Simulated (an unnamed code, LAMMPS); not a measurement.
# K+ triflate in vinylene carbonate and dimethyl carbonate and a fluorinated ether (TTE) at 340 K (149 atoms): cost and accuracy of settings, part 2 of 4

One fixed geometry of K+ triflate in vinylene carbonate and dimethyl carbonate and a fluorinated ether (TTE) at 340 K (149 atoms) is solved on a ladder of settings. A setting counts as converged where the r.m.s. difference of forces stays under 1 % of the r.m.s. force.

unnamed code; Kohn-Sham DFT, PBE+D4, PAW (set soft_2), plane waves.

The cell: 35 F, 42 C, 28 O, 42 H, 1 S and 1 K. The network of contacts between molecules at the start is that of the classical potential that made the cell. The density was typed from a rule of thumb and may lie off the real one at this temperature. Only the Γ point is sampled, in a cell whose shortest periodic width is 13 Å.

So far. Step 3 (Plane-wave single point): The r.m.s. force component of 1.1 eV/Å and the pressure of 1.3 GPa set the scale for the differences below.

## 4. Support functions low

The cell is solved in localised support functions.

This step: Kohn-Sham DFT, PBE+D4, PAW (set soft_2), localised support functions (low) (unnamed code).

The input, input.yaml:

```yaml
crystal:
  lattice:
    - [12.74297, 0.0, 0.0]
    - [0.0, 12.74297, 0.0]
    - [0.0, 0.0, 12.74297]
  atoms:
    [... the 149 atom lines of step 3 ...]
kpoints:
  mp_grid: { grid: [1, 1, 1] }
hamiltonian:
  xc: pbe
  dispersion: d4
scf:
  occupations: { method: fixed }
  eigensolver: { kind: { support_functions: { accuracy: low } } }
  max_iter: 150
output:
  forces: true
  stress: true
  populations: true
  dos:
    method: { smearing: { sigma: 0.15 } }
    de: 0.1
    projected: { site_lists: { C: [C], F: [F], H: [H], K: [K], O: [O] } }
  eigenvalues: true
```

The run is started by

```bash
dft run input.yaml --threads 8 --pin off --max-ram 15872MiB --backend cpu --events-out ev --progress --plain --runs-dir out
```

The program printed:

```text
Warning: scf.eigensolver.kind.support_functions: disabling space-group detection — the functions' gradient is summed over unrotated k-points, so no spatial operation reduces the k-mesh or symmetrises the density; time reversal is kept, so that k and −k are solved as one point where they differ and the mesh holds both, and exact exchange and, on two spinor components, a DFT+U term hold to it where the run has them: [...]
settings of this run that can trade accuracy for cost: scf.eigensolver.kind.support_functions; scf.eigensolver.kind.support_functions.accuracy: low [...]
[...]
Crystal: 149 atoms, lattice volume = 2069.245 Å³
Basis set: ecut = 420 eV, 40483 PW (Γ), exchange–correlation on 180×180×180 points (8 copies of the dense FFT grid, shifted against one another)
Bands: 383, of which v1, the nominal top of the filled ones, is band 319 counted from 1 (318 counted from 0)
Symmetry: 1 space group operations
k-points: 1
[...]
SCF iter   1: F=—  HF=-57864.741309 eV  |F-HF|=—  |Δ(HF+E_count)|=         —  Δρ=1.46e-1  dr2=7.62e2  ethr=1.00e-1
[...]
SCF iter  14: F=—  HF=-57791.963643 eV  |F-HF|=—  |Δ(HF+E_count)|=   5.32e-3  Δρ=4.79e-5  dr2=8.78e-5  ethr=5.23e-8  κ⁻¹=1.5e-4(r=7)
SCF iter  15: F=-57791.965752 eV  HF=-57791.965769 eV  |F-HF|=1.71e-5  |Δ(HF+E_count)|=   2.13e-3  Δρ=2.45e-5  dr2=2.68e-5  ethr=1.38e-8
SCF 1 converged in 15 iterations: F = -57791.994523 eV  dr2 = 2.68e-5
[...]
output.dos: on the support functions the solved levels are converged up to 6.410 eV from the Fermi level, so that the curves end at 5.571 eV, below the run's highest bands: a larger scf.n_extra_bands or scf.max_iter (beside forces or a stress its default or more) can extend them
SCF converged after 15 iterations
Stability not checked: this state was not tested for a lower state beside it, because the mixer in use, unlike msr1, does not test its closes by its own steps (another_mixer; see scf.mixing.algorithm and scf.lower_state_search)
Free energy (F): -57791.994523 eV
[...]
Internal energy: -57791.994523 eV  (E = F + TS)
E sigma→0 (E₀):  -57791.994523 eV
Fermi energy:    -0.352197 eV
[...]
Σ components = -57791.994523   (vs F -57791.994523, Δ=0.00e0)
--- Forces (eV/Å), atoms counted from 1 ---
  atom   1  F     -1.04881390    -2.53682889    -0.12588224
  atom   2  C      0.18652916     0.09153180    -1.24211714
  atom   3  F      0.07185315     0.63823584     1.05191706
  atom   4  C      1.41017536     1.19443573     2.09394166
[...]
atom 149  K     -0.21100056     0.01167787     0.29824168
  max |Σ_I F_I| component: 6.23e-3 eV/Å
--- Stress (GPa, compression-positive) ---
        0.555299       0.172245      -0.789614
        0.172241       1.238557      -0.330432
       -0.789614      -0.330431       2.086759
  P = ⅓ Tr σ = 1.2935 GPa (12.935 kbar)
--- Band table (eV) ---
[...]
--- Löwdin populations: 149 sites ---
  site symbol       q [e]
     0      F      7.2291
     1      C      3.5182
     2      F      7.2522
[...]
148      K      8.1664
  spilling = 0.011762 (of n_electrons = 638.000000)
[...]
```

Elapsed: 84 s, on 8 threads of Intel Xeon Platinum 8488C (Sapphire Rapids), shared host; peak memory 4.1 GiB.

The program notes that the band table was not solved further than the SCF left it and it switched symmetry off.

Keys that differ from the reference: support_functions.accuracy = "low" and scf.max_iter = 150.

Forces differ from the reference by 5.4 meV/Å r.m.s., 0.49 % of their size, within a tolerance of 1 %; the energy by -5.9 meV/atom and the pressure by -0.021 GPa. It took 84 s and 15 cycles; the reference's time can't be set against it, since the two runs asked for unlike analyses.

## 5. Support functions medium

With localised support functions most steps grow linearly with size, though the diagonalisation grows faster unless the density matrix is cut; this run measures error and cost at this size. Besides, the program derives a nominal cutoff of 631 eV for this run, against the reference's 420.

This step: Kohn-Sham DFT, PBE+D4, PAW (set soft_2), localised support functions (medium) (unnamed code).

input.yaml, the sections that differ from step 4:

```yaml
scf:
  occupations: { method: fixed }
  eigensolver: { kind: { support_functions: { accuracy: medium } } }
  max_iter: 150
output:
  forces: true
  stress: true
  populations: true
  dos:
    method: { smearing: { sigma: 0.1 } }
    de: 0.1
    projected: { site_lists: { C: [C], F: [F], H: [H], K: [K], O: [O] } }
  eigenvalues: true
# crystal, kpoints, hamiltonian: as in step 4
```

The program printed:

```text
[...]
Warning: basis.ecutwfc = 631 eV, auto-derived: no grid that the accuracy of the support functions lays serves the files at the lower one that their records recommend; a deck with other species or settings can derive another value
[...]
Crystal: 149 atoms, lattice volume = 2069.245 Å³
Basis set: ecut = 631 eV, 74509 PW (Γ), exchange–correlation on 216×216×216 points (8 copies of the dense FFT grid, shifted against one another)
Bands: 383, of which v1, the nominal top of the filled ones, is band 319 counted from 1 (318 counted from 0)
Symmetry: 1 space group operations
k-points: 1
[...]
SCF iter   1: F=—  HF=-57864.778017 eV  |F-HF|=—  |Δ(HF+E_count)|=         —  Δρ=1.46e-1  dr2=7.62e2  ethr=1.00e-1
[...]
SCF iter  16: F=—  HF=-57791.968596 eV  |F-HF|=—  |Δ(HF+E_count)|=   1.60e-3  Δρ=1.44e-5  dr2=7.59e-6  ethr=4.14e-9  κ⁻¹=1.2e-4(r=7)
SCF iter  17: F=-57791.969961 eV  HF=-57791.969963 eV  |F-HF|=1.57e-6  |Δ(HF+E_count)|=   1.37e-3  Δρ=7.72e-6  dr2=2.44e-6  ethr=1.19e-9
SCF 1 converged in 17 iterations: F = -57791.995028 eV  dr2 = 2.44e-6
[...]
SCF converged after 17 iterations
[...]
Free energy (F): -57791.995028 eV
[...]
Internal energy: -57791.995028 eV  (E = F + TS)
E sigma→0 (E₀):  -57791.995028 eV
Fermi energy:    -0.353243 eV
[...]
Σ components = -57791.995028   (vs F -57791.995028, Δ=0.00e0)
--- Forces (eV/Å), atoms counted from 1 ---
  atom   1  F     -1.04867673    -2.53689248    -0.12592802
  atom   2  C      0.18594130     0.09142690    -1.24210737
  atom   3  F      0.07176483     0.63801202     1.05180516
  atom   4  C      1.41098756     1.19420509     2.09424725
[...]
atom 149  K     -0.21064605     0.01166634     0.29824665
  max |Σ_I F_I| component: 3.35e-3 eV/Å
--- Stress (GPa, compression-positive) ---
        0.554363       0.172571      -0.789619
        0.172566       1.237799      -0.330458
       -0.789618      -0.330458       2.085953
  P = ⅓ Tr σ = 1.2927 GPa (12.927 kbar)
--- Band table (eV) ---
[...]
--- Löwdin populations: 149 sites ---
  site symbol       q [e]
     0      F      7.2291
     1      C      3.5182
     2      F      7.2522
[...]
148      K      8.1664
  spilling = 0.011762 (of n_electrons = 638.000000)
[...]
```

Elapsed: 93 s, on 8 threads; peak memory 4.6 GiB; 12 min of CPU time.

Keys that differ from the reference: support_functions.accuracy = "medium" and scf.max_iter = 150.

Forces differ from the reference by 5.4 meV/Å r.m.s., 0.50 % of their size, within a tolerance of 1 %; the energy by -5.9 meV/atom and the pressure by -0.022 GPa. It took 93 s and 17 cycles; the reference's time can't be set against it, since the two runs asked for unlike analyses.

## 6. Functional BLYP+D4

BLYP pairs Becke exchange with LYP correlation, a common choice for molecules and liquids; it tends to underbind solids. Besides, the parameters of the dispersion term change with the functional.

This step: Kohn-Sham DFT, BLYP+D4, PAW (set soft_2), plane waves (unnamed code).

Edit input.yaml of step 5 so:

```diff
@@ -10,3 +10,3 @@
 hamiltonian:
-  xc: pbe
+  xc: blyp
   dispersion: d4
@@ -14,4 +14,2 @@
   occupations: { method: fixed }
-  eigensolver: { kind: { support_functions: { accuracy: medium } } }
-  max_iter: 150
 output:
```

The program printed:

```text
[...]
Crystal: 149 atoms, lattice volume = 2069.245 Å³
Basis set: ecut = 420 eV, 40483 PW (Γ), exchange–correlation on 180×180×180 points (8 copies of the dense FFT grid, shifted against one another)
Bands: 468, of which v1, the nominal top of the filled ones, is band 319 counted from 1 (318 counted from 0)
Symmetry: 1 space group operations
[...]
k-points: 1
[...]
SCF iter   1: F=—  HF=-57979.806027 eV  |F-HF|=—  |Δ(HF+E_count)|=         —  Δρ=1.25e-2  dr2=2.14e0  ethr=1.77e-3  ⟨swp⟩=4.0  Hψ=1737  notcnv=0  defer=147
[...]
SCF iter  11: F=—  HF=-57977.539116 eV  |F-HF|=—  |Δ(HF+E_count)|=   6.16e-7  Δρ=2.74e-6  dr2=1.54e-7  ethr=1.41e-10  ⟨swp⟩=2.0  Hψ=628  notcnv=0  defer=141
SCF iter  12: F=-57977.539116 eV  HF=-57977.539116 eV  |F-HF|=3.68e-8  |Δ(HF+E_count)|=   1.01e-7  Δρ=1.19e-6  dr2=3.06e-8  ethr=1.57e-11  ⟨swp⟩=17.0  Hψ=3068  notcnv=0
SCF 1 converged in 12 iterations: F = -57977.539116 eV  dr2 = 3.06e-8
[...]
SCF converged after 12 iterations
Free energy (F): -57977.539116 eV
[...]
Internal energy: -57977.539116 eV  (E = F + TS)
E sigma→0 (E₀):  -57977.539116 eV
Fermi energy:    -0.161315 eV
[...]
Σ components = -57977.539116   (vs F -57977.539116, Δ=0.00e0)
--- Forces (eV/Å), atoms counted from 1 ---
  atom   1  F     -1.17899107    -2.81844193    -0.27686915
  atom   2  C     -0.08834827     0.42913000    -1.17984261
  atom   3  F      0.38799575     0.67363883     0.94006747
  atom   4  C      1.47088422     1.27619575     1.81699834
[...]
atom 149  K     -0.20510802    -0.04110557     0.35254443
  max |Σ_I F_I| component: 3.14e-4 eV/Å
--- Stress (GPa, compression-positive) ---
        1.159838       0.093336      -0.844567
        0.093336       1.999496      -0.167884
       -0.844567      -0.167883       2.849520
  P = ⅓ Tr σ = 2.0030 GPa (20.030 kbar)
--- Band table (eV) ---
[...]
--- Löwdin populations: 149 sites ---
  site symbol       q [e]
     0      F      7.2362
     1      C      3.4988
     2      F      7.2586
[...]
148      K      8.1685
  spilling = 0.011901 (of n_electrons = 638.000000)
```

Run time: 17 s. Hardware: 8 threads; peak memory 3.1 GiB.

Forces differ from the reference by 164 meV/Å r.m.s., 15 % of their size; the pressure by +0.69 GPa and the gap by -0.043 eV.

(Part 2 of 4 ends here.)

[Logs are printed without paths, hosts, clocks, repeated set-up lines and the standing remarks that a program may print on its own settings, such as how far it seeks lower states.]

[Hosts, paths, dates, database ids (printed as entryN), source tags and the programs' standing remarks are cut or masked in the printed files.]
